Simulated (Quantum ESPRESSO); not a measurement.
# Band extrema and thermoelectric coefficients of SiC (3C polytype, cell built by hand), part 4 of 5

Wanted: the gap, valleys, effective masses and constant-relaxation-time transport of SiC (3C polytype, cell built by hand).

Quantum ESPRESSO 7.5; DFT PBEsol, scalar-relativistic, plane waves, GBRV ultrasoft pseudopotentials.

So far, gap on the ground-state mesh (eV): step 2 (a first look on a coarse mesh) 1.24. The relaxed cell has a = 4.356 Å (conventional setting).

### 5. Band mesh and path

Transport needs the bands over the whole zone. They are solved at fixed density on 18×18×18 points, with empty bands.

nscf.in

```
 &control
  verbosity = 'high'
    calculation='nscf',
    prefix='x',
    outdir='./tmp',
    pseudo_dir='./pseudo',
 /
 &system
  nbnd = 12
    ibrav=0,
    nat=2,
    ntyp=2,
    ecutwfc=45.0,
    ecutrho=270.0,
    occupations='fixed',
 /
 &electrons
  diago_full_acc = .true.
  diago_thr_init = 1.0d-9
    conv_thr=1.0d-12,
    mixing_beta=0.7,
    electron_maxstep=100,
 /
ATOMIC_SPECIES
 Si     28.0850  Si.upf
 C      12.0110  C.upf
CELL_PARAMETERS angstrom
     0.000000000    2.178200651    2.178200651
     2.178200651    0.000000000    2.178200651
     2.178200651    2.178200651    0.000000000
ATOMIC_POSITIONS crystal
 Si     0.000000000   0.000000000   0.000000000
 C      0.750000000   0.750000000   0.750000000
K_POINTS automatic
 18 18 18 0 0 0
```

Launch:

```
$ OMP_NUM_THREADS=1 mpirun -n 4 pw.x -nk 4 -in nscf.in > nscf.out
```

Output:

```text
[banner, memory and clock lines left out]
Program PWSCF v.7.5

     Atomic positions and unit cell read from directory:
     ./tmp/x.save/

     Message from routine setup:
     using ibrav=0 with symmetry is DISCOURAGED, use correct ibrav instead

     G-vector sticks info

     bravais-lattice index     =            0
     lattice parameter (alat)  =       5.8212  a.u.
     unit-cell volume          =     139.4827 (a.u.)^3
     number of atoms/cell      =            2
     number of atomic types    =            2
     number of electrons       =         8.00
     number of Kohn-Sham states=           12
     kinetic-energy cutoff     =      45.0000  Ry
     charge density cutoff     =     270.0000  Ry
     Exchange-correlation= SLA  PW   PSX  PSC
                           (   1   4  10   8   0   0   0)

     celldm(1)=   5.821190  celldm(2)=   0.000000  celldm(3)=   0.000000
     celldm(4)=   0.000000  celldm(5)=   0.000000  celldm(6)=   0.000000

     crystal axes: (cart. coord. in units of alat)
               a(1) = (   0.000000   0.707107   0.707107 )
               a(2) = (   0.707107   0.000000   0.707107 )
               a(3) = (   0.707107   0.707107   0.000000 )

     reciprocal axes: (cart. coord. in units 2 pi/alat)
               b(1) = ( -0.707107  0.707107  0.707107 )
               b(2) = (  0.707107 -0.707107  0.707107 )
               b(3) = (  0.707107  0.707107 -0.707107 )

     PseudoPot. # 1 for Si read from file:
     ./pseudo/Si.upf
     Pseudo is Ultrasoft + core correction, Zval =  4.0
     Using radial grid of  899 points,  6 beta functions with:
                l(1) =   0
                l(2) =   0
                l(3) =   1
                l(4) =   1
                l(5) =   2
                l(6) =   2
     Q(r) pseudized with  8 coefficients,  rinner =    0.900   0.900   0.900
                                                       0.900   0.900

     PseudoPot. # 2 for C  read from file:
     ./pseudo/C.upf
     Pseudo is Ultrasoft + core correction, Zval =  4.0
     Using radial grid of  721 points,  4 beta functions with:
                l(1) =   0
                l(2) =   0
                l(3) =   1
                l(4) =   1
     Q(r) pseudized with  8 coefficients,  rinner =    1.100   1.100   1.100

     atomic species   valence    mass     pseudopotential
     Si                4.00    28.08500     Si( 1.00)
     C                 4.00    12.01100     C ( 1.00)

     24 Sym. Ops. (no inversion) found

   Cartesian axes

     site n.     atom                  positions (alat units)
         1        Si     tau(   1) = (   0.0000000   0.0000000   0.0000000  )
         2        C      tau(   2) = (   1.0606602   1.0606602   1.0606602  )

   Crystallographic axes

     site n.     atom                  positions (cryst. coord.)
         1        Si     tau(   1) = (  0.0000000  0.0000000  0.0000000  )
         2        C      tau(   2) = (  0.7500000  0.7500000  0.7500000  )

     number of k points=   195
                       cart. coord. in units 2pi/alat
        k(    1) = (   0.0000000   0.0000000   0.0000000), wk =   0.0003429
        k(    2) = (   0.0392837   0.0392837  -0.0392837), wk =   0.0027435
        k(    3) = (   0.0785674   0.0785674  -0.0785674), wk =   0.0027435
        k(    4) = (   0.1178511   0.1178511  -0.1178511), wk =   0.0027435
        k(    5) = (   0.1571348   0.1571348  -0.1571348), wk =   0.0027435
        k(    6) = (   0.1964186   0.1964186  -0.1964186), wk =   0.0027435
        [...]

                       cryst. coord.
        k(    1) = (   0.0000000   0.0000000   0.0000000), wk =   0.0003429
        k(    2) = (  -0.0000000  -0.0000000   0.0555556), wk =   0.0027435
        k(    3) = (  -0.0000000  -0.0000000   0.1111111), wk =   0.0027435
        k(    4) = (   0.0000000   0.0000000   0.1666667), wk =   0.0027435
        k(    5) = (  -0.0000000  -0.0000000   0.2222222), wk =   0.0027435
        k(    6) = (  -0.0000000  -0.0000000   0.2777778), wk =   0.0027435
        [...]

     Dense  grid:    10417 G-vectors     FFT dimensions: (  32,  32,  32)

     Smooth grid:     5769 G-vectors     FFT dimensions: (  25,  25,  25)

     Dynamical RAM for                 wfc:       0.13 MB

     Dynamical RAM for     wfc (w. buffer):       0.13 MB

     Dynamical RAM for           str. fact:       0.32 MB

     Dynamical RAM for           local pot:       0.00 MB

     Dynamical RAM for          nlocal pot:       0.28 MB

     Dynamical RAM for                qrad:       2.64 MB

     Dynamical RAM for          rho,v,vnew:       1.23 MB

     Dynamical RAM for           G-vectors:       0.64 MB

     Dynamical RAM for          h,s,v(r/c):       0.03 MB

     Dynamical RAM for          <psi|beta>:       0.00 MB

     Dynamical RAM for                 psi:       0.26 MB

     Dynamical RAM for                hpsi:       0.26 MB

     Dynamical RAM for                spsi:       0.26 MB

     Dynamical RAM for      wfcinit/wfcrot:       0.26 MB

     Dynamical RAM for           addusdens:       7.55 MB

     The potential is recalculated from file :
     ./tmp/x.save/charge-density

     Starting wfcs are    8 randomized atomic wfcs +    4 random wfcs

     Band Structure Calculation
     Davidson diagonalization with overlap

     Computing kpt #:     1  of    49 on this pool

     Computing kpt #:     2  of    49 on this pool

     Computing kpt #:     3  of    49 on this pool

     Computing kpt #:     4  of    49 on this pool

     Computing kpt #:     5  of    49 on this pool

     Computing kpt #:     6  of    49 on this pool

     Computing kpt #:     7  of    49 on this pool

     Computing kpt #:     8  of    49 on this pool

     Computing kpt #:     9  of    49 on this pool

     Computing kpt #:    10  of    49 on this pool

     Computing kpt #:    11  of    49 on this pool

     Computing kpt #:    12  of    49 on this pool

     Computing kpt #:    13  of    49 on this pool

     Computing kpt #:    14  of    49 on this pool

     Computing kpt #:    15  of    49 on this pool

     Computing kpt #:    16  of    49 on this pool

[...]
Computing kpt #:    42  of    49 on this pool

     Computing kpt #:    43  of    49 on this pool

     Computing kpt #:    44  of    49 on this pool

     Computing kpt #:    45  of    49 on this pool

     Computing kpt #:    46  of    49 on this pool

     Computing kpt #:    47  of    49 on this pool

     Computing kpt #:    48  of    49 on this pool

     Computing kpt #:    49  of    49 on this pool

     ethr =  1.00E-09,  avg # of iterations = 31.7

     End of band structure calculation

          k = 0.0000 0.0000 0.0000 (   725 PWs)   bands (ev):

    -6.0138   9.4155   9.4155   9.4155  15.6171  16.6601  16.6601  16.6601
    23.8646  23.8646  25.6822  26.5358

          k = 0.0393 0.0393-0.0393 (   722 PWs)   bands (ev):

    -5.9531   9.0729   9.3716   9.3716  15.7610  16.7033  16.7426  16.7426
    23.4507  23.4507  25.7127  26.5610

          k = 0.0786 0.0786-0.0786 (   706 PWs)   bands (ev):

    -5.7717   8.1951   9.2514   9.2514  15.8600  16.9524  16.9524  17.0471
    22.7670  22.7670  25.3968  27.1407

          k = 0.1179 0.1179-0.1179 (   712 PWs)   bands (ev):

    -5.4720   7.0311   9.0824   9.0824  15.7037  17.1795  17.1795  17.7147
    22.3026  22.3026  24.8808  28.2565

     [... levels at further points cut ...]
          k =-0.7071 0.3143-0.0000 (   712 PWs)   bands (ev):

    -0.7075   2.3313   4.4235   4.6990  14.3607  18.0626  18.9907  19.8341
    23.5653  26.7672  30.4490  33.7066

     highest occupied, lowest unoccupied level (ev):     9.4155   10.6594

     XML data file, pseudopotentials, collected wavefunctions
```

The job ended after 4.2 s (4 MPI ranks of Arm Neoverse V2, shared host; peak memory 0.08 GiB; 17 s of CPU time).

This step gave:

```yaml
gap_on_the_band_mesh: 1.244 eV
```

### 6. Bands along a path

Eigenvalues along a path through the zone show the dispersion between the points of the mesh.

A path through the symmetry points, for the eye.

bands.in, as its differences from nscf.in of step 5:

```diff
@@ -2,3 +2,3 @@
   verbosity = 'high'
-    calculation='nscf',
+    calculation='bands',
     prefix='x',
@@ -33,3 +33,12 @@
  C      0.750000000   0.750000000   0.750000000
-K_POINTS automatic
- 18 18 18 0 0 0
+K_POINTS crystal
+ 50
+   0.000000000  0.000000000  0.000000000 1
+  -0.062500000 -0.062500000  0.000000000 1
+  -0.125000000 -0.125000000  0.000000000 1
+  -0.187500000 -0.187500000  0.000000000 1
+  -0.250000000 -0.250000000  0.000000000 1
+  -0.312500000 -0.312500000  0.000000000 1
+  -0.375000000 -0.375000000  0.000000000 1
+  -0.437500000 -0.437500000  0.000000000 1
+      [... 42 more points cut here ...]
```

Launch:

```
$ OMP_NUM_THREADS=1 mpirun -n 4 pw.x -nk 4 -in bands.in > bands.out
```

Output:

```text
[banner, memory and clock lines left out]
Program PWSCF v.7.5

     Atomic positions and unit cell read from directory:
     ./tmp/x.save/

     Message from routine setup:
     using ibrav=0 with symmetry is DISCOURAGED, use correct ibrav instead

     G-vector sticks info

     bravais-lattice index     =            0
     lattice parameter (alat)  =       5.8212  a.u.
     unit-cell volume          =     139.4827 (a.u.)^3
     number of atoms/cell      =            2
     number of atomic types    =            2
     number of electrons       =         8.00
     number of Kohn-Sham states=           12
     kinetic-energy cutoff     =      45.0000  Ry
     charge density cutoff     =     270.0000  Ry
     Exchange-correlation= SLA  PW   PSX  PSC
                           (   1   4  10   8   0   0   0)

     celldm(1)=   5.821190  celldm(2)=   0.000000  celldm(3)=   0.000000
     celldm(4)=   0.000000  celldm(5)=   0.000000  celldm(6)=   0.000000

     crystal axes: (cart. coord. in units of alat)
               a(1) = (   0.000000   0.707107   0.707107 )
               a(2) = (   0.707107   0.000000   0.707107 )
               a(3) = (   0.707107   0.707107   0.000000 )

     reciprocal axes: (cart. coord. in units 2 pi/alat)
               b(1) = ( -0.707107  0.707107  0.707107 )
               b(2) = (  0.707107 -0.707107  0.707107 )
               b(3) = (  0.707107  0.707107 -0.707107 )

     PseudoPot. # 1 for Si read from file:
     ./pseudo/Si.upf
     Pseudo is Ultrasoft + core correction, Zval =  4.0
     Using radial grid of  899 points,  6 beta functions with:
                l(1) =   0
                l(2) =   0
                l(3) =   1
                l(4) =   1
                l(5) =   2
                l(6) =   2
     Q(r) pseudized with  8 coefficients,  rinner =    0.900   0.900   0.900
                                                       0.900   0.900

     PseudoPot. # 2 for C  read from file:
     ./pseudo/C.upf
     Pseudo is Ultrasoft + core correction, Zval =  4.0
     Using radial grid of  721 points,  4 beta functions with:
                l(1) =   0
                l(2) =   0
                l(3) =   1
                l(4) =   1
     Q(r) pseudized with  8 coefficients,  rinner =    1.100   1.100   1.100

     atomic species   valence    mass     pseudopotential
     Si                4.00    28.08500     Si( 1.00)
     C                 4.00    12.01100     C ( 1.00)

     24 Sym. Ops. (no inversion) found

   Cartesian axes

     site n.     atom                  positions (alat units)
         1        Si     tau(   1) = (   0.0000000   0.0000000   0.0000000  )
         2        C      tau(   2) = (   1.0606602   1.0606602   1.0606602  )

   Crystallographic axes

     site n.     atom                  positions (cryst. coord.)
         1        Si     tau(   1) = (  0.0000000  0.0000000  0.0000000  )
         2        C      tau(   2) = (  0.7500000  0.7500000  0.7500000  )

     number of k points=    50
                       cart. coord. in units 2pi/alat
        k(    1) = (   0.0000000   0.0000000   0.0000000), wk =   0.0400000
        k(    2) = (   0.0000000   0.0000000  -0.0883883), wk =   0.0400000
        k(    3) = (   0.0000000   0.0000000  -0.1767767), wk =   0.0400000
        k(    4) = (  -0.0000000   0.0000000  -0.2651650), wk =   0.0400000
        k(    5) = (   0.0000000   0.0000000  -0.3535534), wk =   0.0400000
        k(    6) = (   0.0000000  -0.0000000  -0.4419417), wk =   0.0400000
        [...]

                       cryst. coord.
        k(    1) = (   0.0000000   0.0000000   0.0000000), wk =   0.0400000
        k(    2) = (  -0.0625000  -0.0625000   0.0000000), wk =   0.0400000
        k(    3) = (  -0.1250000  -0.1250000   0.0000000), wk =   0.0400000
        k(    4) = (  -0.1875000  -0.1875000   0.0000000), wk =   0.0400000
        k(    5) = (  -0.2500000  -0.2500000   0.0000000), wk =   0.0400000
        k(    6) = (  -0.3125000  -0.3125000   0.0000000), wk =   0.0400000
        [...]

     Dense  grid:    10417 G-vectors     FFT dimensions: (  32,  32,  32)

     Smooth grid:     5769 G-vectors     FFT dimensions: (  25,  25,  25)

     Dynamical RAM for                 wfc:       0.13 MB

     Dynamical RAM for     wfc (w. buffer):       0.13 MB

     Dynamical RAM for           str. fact:       0.32 MB

     Dynamical RAM for           local pot:       0.00 MB

     Dynamical RAM for          nlocal pot:       0.28 MB

     Dynamical RAM for                qrad:       2.64 MB

     Dynamical RAM for          rho,v,vnew:       1.23 MB

     Dynamical RAM for           G-vectors:       0.64 MB

     Dynamical RAM for          h,s,v(r/c):       0.03 MB

     Dynamical RAM for          <psi|beta>:       0.00 MB

     Dynamical RAM for                 psi:       0.26 MB

     Dynamical RAM for                hpsi:       0.26 MB

     Dynamical RAM for                spsi:       0.26 MB

     Dynamical RAM for      wfcinit/wfcrot:       0.26 MB

     Dynamical RAM for           addusdens:       7.55 MB

     The potential is recalculated from file :
     ./tmp/x.save/charge-density

     Starting wfcs are    8 randomized atomic wfcs +    4 random wfcs

     Band Structure Calculation
     Davidson diagonalization with overlap

     Computing kpt #:     1  of    13 on this pool

     Computing kpt #:     2  of    13 on this pool

     Computing kpt #:     3  of    13 on this pool

     Computing kpt #:     4  of    13 on this pool

     Computing kpt #:     5  of    13 on this pool

     Computing kpt #:     6  of    13 on this pool

     Computing kpt #:     7  of    13 on this pool

     Computing kpt #:     8  of    13 on this pool

     Computing kpt #:     9  of    13 on this pool

     Computing kpt #:    10  of    13 on this pool

     Computing kpt #:    11  of    13 on this pool

     Computing kpt #:    12  of    13 on this pool

     Computing kpt #:    13  of    13 on this pool

     ethr =  1.00E-09,  avg # of iterations = 34.4

     End of band structure calculation

          k = 0.0000 0.0000 0.0000 (   725 PWs)   bands (ev):

    -6.0138   9.4155   9.4155   9.4155  15.6171  16.6601  16.6601  16.6601
    23.8646  23.8646  25.6822  26.5358

          k = 0.0000 0.0000-0.0884 (   717 PWs)   bands (ev):

    -5.9114   9.0985   9.2145   9.2145  15.8684  16.4169  16.9521  16.9521
    22.5830  23.9791  26.0523  26.7415

          k = 0.0000 0.0000-0.1768 (   701 PWs)   bands (ev):

    -5.6056   8.3027   8.7098   8.7098  15.5172  16.6059  17.7224  17.7224
    20.7961  24.3211  27.2162  27.3577

          k =-0.0000 0.0000-0.2652 (   701 PWs)   bands (ev):

    -5.1013   7.2564   8.0810   8.0810  14.5147  16.5611  18.7716  18.7716
    20.1167  24.8867  28.3736  28.3736

     [... levels at further points cut ...]
          k = 0.0000 0.0000-0.7071 (   724 PWs)   bands (ev):

    -0.9404   1.5763   6.2007   6.2007  10.6594  13.6182  23.3680  23.3680
    24.1020  29.3945  31.5345  31.5345

     XML data file, pseudopotentials, collected wavefunctions
```

It took 1.8 s on 4 MPI ranks; peak memory 0.08 GiB.

Electronic bands along the path, in eV, zero at the Fermi or highest occupied level of the dense run; v1 is the highest filled band, c1 the lowest empty one:

```tsv
point	v3	v2	v1	c1	c2
Γ	0.00	0.00	0.00	6.20	7.25
halfway	-3.34	-1.95	-1.95	3.96	6.24
X	-7.84	-3.21	-3.21	1.24	4.20
halfway	-7.68	-4.27	-3.06	1.99	5.20
U	-7.30	-5.62	-2.62	3.00	7.68
jump to K	-7.30	-5.62	-2.62	3.00	7.68
halfway	-4.49	-2.96	-0.54	6.70	7.77
Γ	0.00	0.00	0.00	6.20	7.25
halfway	-4.32	-0.61	-0.61	5.93	7.84
L	-8.61	-1.06	-1.06	5.38	7.15
halfway	-7.89	-3.74	-2.29	5.16	7.20
W	-7.04	-5.06	-4.75	5.12	9.38
halfway	-7.53	-4.11	-4.10	2.96	5.91
X	-7.84	-3.21	-3.21	1.24	4.20
```

The electronic bands as a text plot (rows in eV, shown from -8.0 to 4.2 only):

```
    3.9 |     ++     +     +
    3.4 |
    2.9 |       ++       ++                                  +
    2.4 |               +                                     +
    1.9 |         +    +                                       +
    1.4 |          ++++                                         +
    0.9 |
    0.4 |
   -0.1 |**                      **********
   -0.6 |  **                   *    *  *  ****
   -1.1 |  ***                **   **          ******
   -1.6 |                   **   ****    **          *
   -2.2 |    ***           *                        * *
   -2.7 |       ***      **                *         *
   -3.2 |     **   ******       ***                    *        *
   -3.7 |             *                               * *     **
   -4.2 |              *      **            *            *   *
   -4.7 |       **      *       *                      *  ***
   -5.2 |                *  **                          ****
   -5.7 |         *       **  **             **
   -6.2 |
   -6.7 |                   **
   -7.2 |          **    ***                   *        *****
   -7.7 |            ****                             **     ****
         Γ           X  U|K            Γ         L        W     X
```

The path shows an indirect gap of 1.24 eV (valence top at Γ, conduction bottom at X). The least direct gap is 4.46 eV.

(Continued in part 5 of 5.)

[Launcher and loader lines and one remark on files are left out of these logs.]

[Logs are printed without paths, hosts, clocks, repeated set-up lines and the standing remarks that a program may print on its own settings, such as how far it seeks lower states.]

[Hosts, paths, dates, database ids (printed as entryN), source tags and the programs' standing remarks are cut or masked in the printed files.]
